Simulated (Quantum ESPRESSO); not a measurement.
# Carriers in GeCl2 (invented, fluorite type)

Wanted: the gap, valleys, effective masses and constant-relaxation-time transport of GeCl2 (invented, fluorite type).

Program: Quantum ESPRESSO 7.5. Level of theory: DFT LDA, scalar-relativistic, plane waves, PseudoDojo norm-conserving pseudopotentials. Results are calculated unless marked as measured.

## 1. Starting point

The structure is cubic, space group Fm-3m (No. 225). Conventional cell: a = 6.101 Å, b = 6.101 Å, c = 6.101 Å, α = 90.00°, β = 90.00°, γ = 90.00°. Nearest to Ge lie 8 Cl at 2.64 Å. Cl has 4 Ge at 2.64 Å nearest. Farther neighbours and most contacts between anions are not listed.

## 2. A first look on a coarse mesh

A cheap first run: it tells metal from semiconductor and sets the mesh and the occupations of what follows.

Input file probe.in:

```
&control
   calculation = 'scf'
   prefix = 'x'
   outdir = './tmp'
   pseudo_dir = './pseudo'
   tprnfor = .true.
   tstress = .true.
   verbosity = 'high'
/
&system
   ibrav = 0
   nat = 3
   ntyp = 2
   ecutwfc = 78.0
   occupations = 'smearing'
   smearing = 'gaussian'
   degauss = 0.01
/
&electrons
   conv_thr = 1.0d-07
   mixing_beta = 0.7
   electron_maxstep = 100
/
ATOMIC_SPECIES
 Ge     72.6300  Ge.upf
 Cl     35.4500  Cl.upf
CELL_PARAMETERS angstrom
     0.000000000    3.050260000    3.050260000
     3.050260000    0.000000000    3.050260000
     3.050260000    3.050260000    0.000000000
ATOMIC_POSITIONS crystal
 Ge     0.000000000   0.000000000   0.000000000
 Cl     0.250000000   0.250000000   0.250000000
 Cl     0.750000000   0.750000000   0.750000000
K_POINTS automatic
 6 6 6 0 0 0
```

Command:

```bash
$ OMP_NUM_THREADS=1 mpirun -n 4 pw.x -nk 4 -in probe.in > probe.out
```

The log of the run:

```text
Program PWSCF v.7.5

     This program is part of the open-source Quantum ESPRESSO suite
     for quantum simulation of materials; please cite
         "P. Giannozzi et al., J. Phys.:Condens. Matter 21 395502 (2009);
         "P. Giannozzi et al., J. Phys.:Condens. Matter 29 465901 (2017);
         "P. Giannozzi et al., J. Chem. Phys. 152 154105 (2020);
     in publications or presentations arising from this work. More details at

     Message from routine setup:
     using ibrav=0 with symmetry is DISCOURAGED, use correct ibrav instead

     G-vector sticks info
     --------------------
     sticks:   dense  smooth     PW     G-vecs:    dense   smooth      PW
     Sum        1417    1417    421                35629    35629    5601

     Using Slab Decomposition

     bravais-lattice index     =            0
     lattice parameter (alat)  =       8.1517  a.u.
     unit-cell volume          =     383.0339 (a.u.)^3
     number of atoms/cell      =            3
     number of atomic types    =            2
     number of electrons       =        28.00
     number of Kohn-Sham states=           18
     kinetic-energy cutoff     =      78.0000  Ry
     charge density cutoff     =     312.0000  Ry
     scf convergence threshold =      1.0E-07
     mixing beta               =       0.7000
     number of iterations used =            8  plain     mixing
     Exchange-correlation= SLA  PW   NOGX NOGC
                           (   1   4   0   0   0   0   0)

     celldm(1)=   8.151748  celldm(2)=   0.000000  celldm(3)=   0.000000
     celldm(4)=   0.000000  celldm(5)=   0.000000  celldm(6)=   0.000000

     crystal axes: (cart. coord. in units of alat)
               a(1) = (   0.000000   0.707107   0.707107 )
               a(2) = (   0.707107   0.000000   0.707107 )
               a(3) = (   0.707107   0.707107   0.000000 )

     reciprocal axes: (cart. coord. in units 2 pi/alat)
               b(1) = ( -0.707107  0.707107  0.707107 )
               b(2) = (  0.707107 -0.707107  0.707107 )
               b(3) = (  0.707107  0.707107 -0.707107 )

     PseudoPot. # 1 for Ge read from file:
     ./pseudo/Ge.upf
     Pseudo is Norm-conserving + core correction, Zval = 14.0
     Using radial grid of 1524 points,  6 beta functions with:
                l(1) =   0
                l(2) =   0
                l(3) =   1
                l(4) =   1
                l(5) =   2
                l(6) =   2

     PseudoPot. # 2 for Cl read from file:
     ./pseudo/Cl.upf
     Pseudo is Norm-conserving + core correction, Zval =  7.0
     Using radial grid of 1016 points,  6 beta functions with:
                l(1) =   0
                l(2) =   0
                l(3) =   1
                l(4) =   1
                l(5) =   2
                l(6) =   2

     atomic species   valence    mass     pseudopotential
     Ge               14.00    72.63000     Ge( 1.00)
     Cl                7.00    35.45000     Cl( 1.00)

     48 Sym. Ops., with inversion, found

                                    s                        frac. trans.

      isym =  1     identity

 cryst.   s( 1) = (     1          0          0      )
                  (     0          1          0      )
                  (     0          0          1      )

 cart.    s( 1) = (  1.0000000 -0.0000000  0.0000000 )
                  ( -0.0000000  1.0000000  0.0000000 )
                  ( -0.0000000  0.0000000  1.0000000 )

      isym =  2     180 deg rotation - cart. axis [0,0,1]

 cryst.   s( 2) = (     0          1         -1      )
                  (     1          0         -1      )
                  (     0          0         -1      )

 cart.    s( 2) = ( -1.0000000  0.0000000  0.0000000 )
                  (  0.0000000 -1.0000000  0.0000000 )
                  (  0.0000000 -0.0000000  1.0000000 )

      isym =  3     180 deg rotation - cart. axis [0,1,0]

 cryst.   s( 3) = (     0         -1          1      )
                  (     0         -1          0      )
                  (     1         -1          0      )

 cart.    s( 3) = ( -1.0000000 -0.0000000 -0.0000000 )
                  (  0.0000000  1.0000000 -0.0000000 )
                  (  0.0000000  0.0000000 -1.0000000 )

      isym =  4     180 deg rotation - cart. axis [1,0,0]

 cryst.   s( 4) = (    -1          0          0      )
                  (    -1          0          1      )
                  (    -1          1          0      )

 cart.    s( 4) = (  1.0000000  0.0000000 -0.0000000 )
                  ( -0.0000000 -1.0000000 -0.0000000 )
                  ( -0.0000000 -0.0000000 -1.0000000 )

      isym =  5     180 deg rotation - cart. axis [1,1,0]

 cryst.   s( 5) = (    -1          0          1      )
[...]
cart.    s( 5) = ( -0.0000000  1.0000000 -0.0000000 )
[...]
isym =  6     180 deg rotation - cart. axis [1,-1,0]

 cryst.   s( 6) = (     0         -1          0      )
[...]
cart.    s( 6) = (  0.0000000 -1.0000000 -0.0000000 )
[...]
isym =  7      90 deg rotation - cart. axis [0,0,-1]

 cryst.   s( 7) = (     0          1          0      )
[...]
cart.    s( 7) = (  0.0000000  1.0000000  0.0000000 )
[...]
isym =  8      90 deg rotation - cart. axis [0,0,1]

 cryst.   s( 8) = (     1          0         -1      )
[...]
cart.    s( 8) = ( -0.0000000 -1.0000000  0.0000000 )
[...]
isym =  9     180 deg rotation - cart. axis [1,0,1]

 cryst.   s( 9) = (    -1          1          0      )
[...]
cart.    s( 9) = (  0.0000000  0.0000000  1.0000000 )
[...]
isym = 10     180 deg rotation - cart. axis [-1,0,1]

 cryst.   s(10) = (     0          0         -1      )
[...]
cart.    s(10) = ( -0.0000000  0.0000000 -1.0000000 )
[...]
isym = 11      90 deg rotation - cart. axis [0,1,0]

 cryst.   s(11) = (     0          0          1      )
[...]
cart.    s(11) = ( -0.0000000 -0.0000000  1.0000000 )
[...]
isym = 12      90 deg rotation - cart. axis [0,-1,0]

 cryst.   s(12) = (     1         -1          0      )
[...]
cart.    s(12) = (  0.0000000 -0.0000000 -1.0000000 )
[...]
isym = 13     180 deg rotation - cart. axis [0,1,1]

 cryst.   s(13) = (     1          0          0      )
[...]
cart.    s(13) = ( -1.0000000  0.0000000 -0.0000000 )
[...]
12.9436  15.3039

     occupation numbers
     1.0000   1.0000   1.0000   1.0000   1.0000   1.0000   1.0000   1.0000
     1.0000   1.0000   1.0000   1.0000   1.0000   1.0000   0.0000   0.0000
     0.0000   0.0000

          k = 0.2357 0.0000-0.0000 (  4476 PWs)   bands (ev):

[...]
10.3631  14.7276

     occupation numbers
[...]
0.0000   0.0000

          k = 0.3536 0.1179-0.1179 (  4464 PWs)   bands (ev):

[...]
11.4354  15.7139

     occupation numbers
[...]
0.0000   0.0000

          k =-0.2357-0.4714 0.4714 (  4460 PWs)   bands (ev):

[...]
12.6081  14.5681

     occupation numbers
[...]
0.0000   0.0000

          k =-0.1179-0.3536 0.3536 (  4463 PWs)   bands (ev):

[...]
12.3083  14.3750

     occupation numbers
[...]
0.0000   0.0000

          k = 0.0000-0.2357 0.2357 (  4459 PWs)   bands (ev):

[...]
occupation numbers
[...]
k = 0.4714 0.0000-0.0000 (  4456 PWs)   bands (ev):

[...]
occupation numbers
[...]
k =-0.1179-0.5893 0.5893 (  4451 PWs)   bands (ev):

[...]
occupation numbers
[...]
k =-0.0000-0.4714 0.4714 (  4466 PWs)   bands (ev):

[...]
occupation numbers
[...]
k =-0.7071 0.0000 0.0000 (  4456 PWs)   bands (ev):

[...]
13.0734  14.3760

     occupation numbers
[...]
0.0000   0.0000

          k =-0.2357-0.4714 0.7071 (  4447 PWs)   bands (ev):

[...]
12.3926  14.6606

     occupation numbers
[...]
0.0000   0.0000

          k =-0.1179-0.3536 0.5893 (  4440 PWs)   bands (ev):

   -16.8938 -16.8924 -16.8875 -16.8854 -16.8843  -7.5804  -7.5529  -1.3440
     1.5212   3.3654   3.4232   5.8831   6.1142   6.6545  11.5670  12.0130
    12.3283  14.6488

     occupation numbers
     1.0000   1.0000   1.0000   1.0000   1.0000   1.0000   1.0000   1.0000
     1.0000   1.0000   1.0000   1.0000   1.0000   1.0000   0.0000   0.0000
     0.0000   0.0000

          k =-0.7071 0.2357 0.0000 (  4446 PWs)   bands (ev):

   -16.8966 -16.8901 -16.8867 -16.8860 -16.8840  -7.7453  -7.2667  -1.6645
     1.3027   2.5042   4.6267   6.1381   6.3200   6.5888  11.4738  11.7677
    12.6465  15.1641

     occupation numbers
     1.0000   1.0000   1.0000   1.0000   1.0000   1.0000   1.0000   1.0000
     1.0000   1.0000   1.0000   1.0000   1.0000   1.0000   0.0000   0.0000
     0.0000   0.0000

     the Fermi energy is     8.4948 ev

!    total energy              =    -244.19238247 Ry
     estimated scf accuracy    <       0.00000007 Ry
     smearing contrib. (-TS)   =      -0.00000000 Ry
     internal energy E=F+TS    =    -244.19238247 Ry

     The total energy is F=E-TS. E is the sum of the following terms:
     one-electron contribution =     -93.70868553 Ry
     hartree contribution      =      63.86705299 Ry
     xc contribution           =     -60.89357684 Ry
     ewald contribution        =    -153.45717309 Ry

     convergence has been achieved in   6 iterations

     Forces acting on atoms (cartesian axes, Ry/au):

     atom    1 type  1   force =     0.00000000    0.00000000   -0.00000000
     atom    2 type  2   force =    -0.00000000    0.00000000    0.00000000
     atom    3 type  2   force =     0.00000000    0.00000000   -0.00000000
     The non-local contrib.  to forces
     atom    1 type  1   force =     0.00000000   -0.00000000   -0.00000000
     atom    2 type  2   force =    -0.00000000    0.00000000    0.00000000
     atom    3 type  2   force =    -0.00000000   -0.00000000    0.00000000
     The ionic contribution  to forces
     atom    1 type  1   force =    -0.00000000   -0.00000000   -0.00000000
     atom    2 type  2   force =    -0.00000000    0.00000000   -0.00000000
     atom    3 type  2   force =    -0.00000000    0.00000000   -0.00000000
     The local contribution  to forces
     atom    1 type  1   force =     0.00000000    0.00000000    0.00000000
     atom    2 type  2   force =     0.00000000    0.00000000   -0.00000000
     atom    3 type  2   force =    -0.00000000   -0.00000000    0.00000000
     The core correction contribution to forces
     atom    1 type  1   force =     0.00000000   -0.00000000    0.00000000
     atom    2 type  2   force =     0.00000000   -0.00000000    0.00000000
     atom    3 type  2   force =    -0.00000000   -0.00000000   -0.00000000
     The Hubbard contrib.    to forces
     atom    1 type  1   force =     0.00000000    0.00000000    0.00000000
     atom    2 type  2   force =     0.00000000    0.00000000    0.00000000
     atom    3 type  2   force =     0.00000000    0.00000000    0.00000000
     The SCF correction term to forces
     atom    1 type  1   force =    -0.00000000    0.00000000   -0.00000000
     atom    2 type  2   force =     0.00000000    0.00000000    0.00000000
     atom    3 type  2   force =    -0.00000000    0.00000000   -0.00000000

     Total force =     0.000000     Total SCF correction =     0.000000

     Computing stress (Cartesian axis) and pressure

          total   stress  (Ry/bohr**3)                   (kbar)     P=      113.30
   0.00077018  -0.00000000  -0.00000000          113.30       -0.00       -0.00
  -0.00000000   0.00077018  -0.00000000           -0.00      113.30       -0.00
  -0.00000000  -0.00000000   0.00077018           -0.00       -0.00      113.30

     kinetic stress (kbar)  40110.93      0.00      0.00
                                0.00  40110.93      0.00
                                0.00      0.00  40110.93

     local   stress (kbar)  -1124.75     -0.00      0.00
                               -0.00  -1124.75      0.00
                                0.00      0.00  -1124.75

     nonloc. stress (kbar) -21858.68      0.00     -0.00
                                0.00 -21858.68     -0.00
                               -0.00     -0.00 -21858.68

     hartree stress (kbar)   8176.10      0.00     -0.00
                                0.00   8176.10     -0.00
                               -0.00     -0.00   8176.10

     exc-cor stress (kbar)   6150.99      0.00      0.00
                                0.00   6150.99      0.00
                                0.00      0.00   6150.99

     corecor stress (kbar) -11696.09     -0.00     -0.00
                               -0.00 -11696.09     -0.00
                               -0.00     -0.00 -11696.09

     ewald   stress (kbar) -19645.20      0.00      0.00
                                0.00 -19645.20      0.00
                                0.00      0.00 -19645.20

     hubbard stress (kbar)      0.00      0.00      0.00
                                0.00      0.00      0.00
                                0.00      0.00      0.00

     DFT-D   stress (kbar)      0.00      0.00      0.00
[...]
XDM     stress (kbar)      0.00      0.00      0.00
[...]
dft-nl  stress (kbar)      0.00      0.00      0.00
                                0.00      0.00      0.00
                                0.00      0.00      0.00

     TS-vdW  stress (kbar)      0.00      0.00      0.00
                                0.00      0.00      0.00
                                0.00      0.00      0.00

     MDB     stress (kbar)      0.00      0.00      0.00
                                0.00      0.00      0.00
                                0.00      0.00      0.00

     3D-RISM stress (kbar)      0.00      0.00      0.00
                                0.00      0.00      0.00
                                0.00      0.00      0.00

     Writing all to output data dir ./tmp/x.save/ :
     XML data file, charge density, pseudopotentials, collected wavefunctions

   JOB DONE.
```

The job ended after 5.4 s (4 MPI ranks of Arm Neoverse V1, shared host; peak memory 0.08 GiB; 21 s of CPU time).

Numbers from this step:

- free energy: -3322.4066 eV
- energy per atom: -1107.4689 eV
- volume per atom: 18.92 Å³
- pressure: 11.33 GPa
- gap on the ground-state mesh: 1.723 eV

The cell starts compressed (11.3 GPa), and the mesh shows a gap of 1.72 eV.

(Part 1 of 6 ends here.)

[Launcher and loader lines and one remark on files are left out of these logs.]

[Logs are printed without paths, hosts, clocks, repeated set-up lines and the standing remarks that a program may print on its own settings, such as how far it seeks lower states.]

[Hosts, paths, dates, database ids (printed as entryN), source tags and the programs' standing remarks are cut or masked in the printed files.]
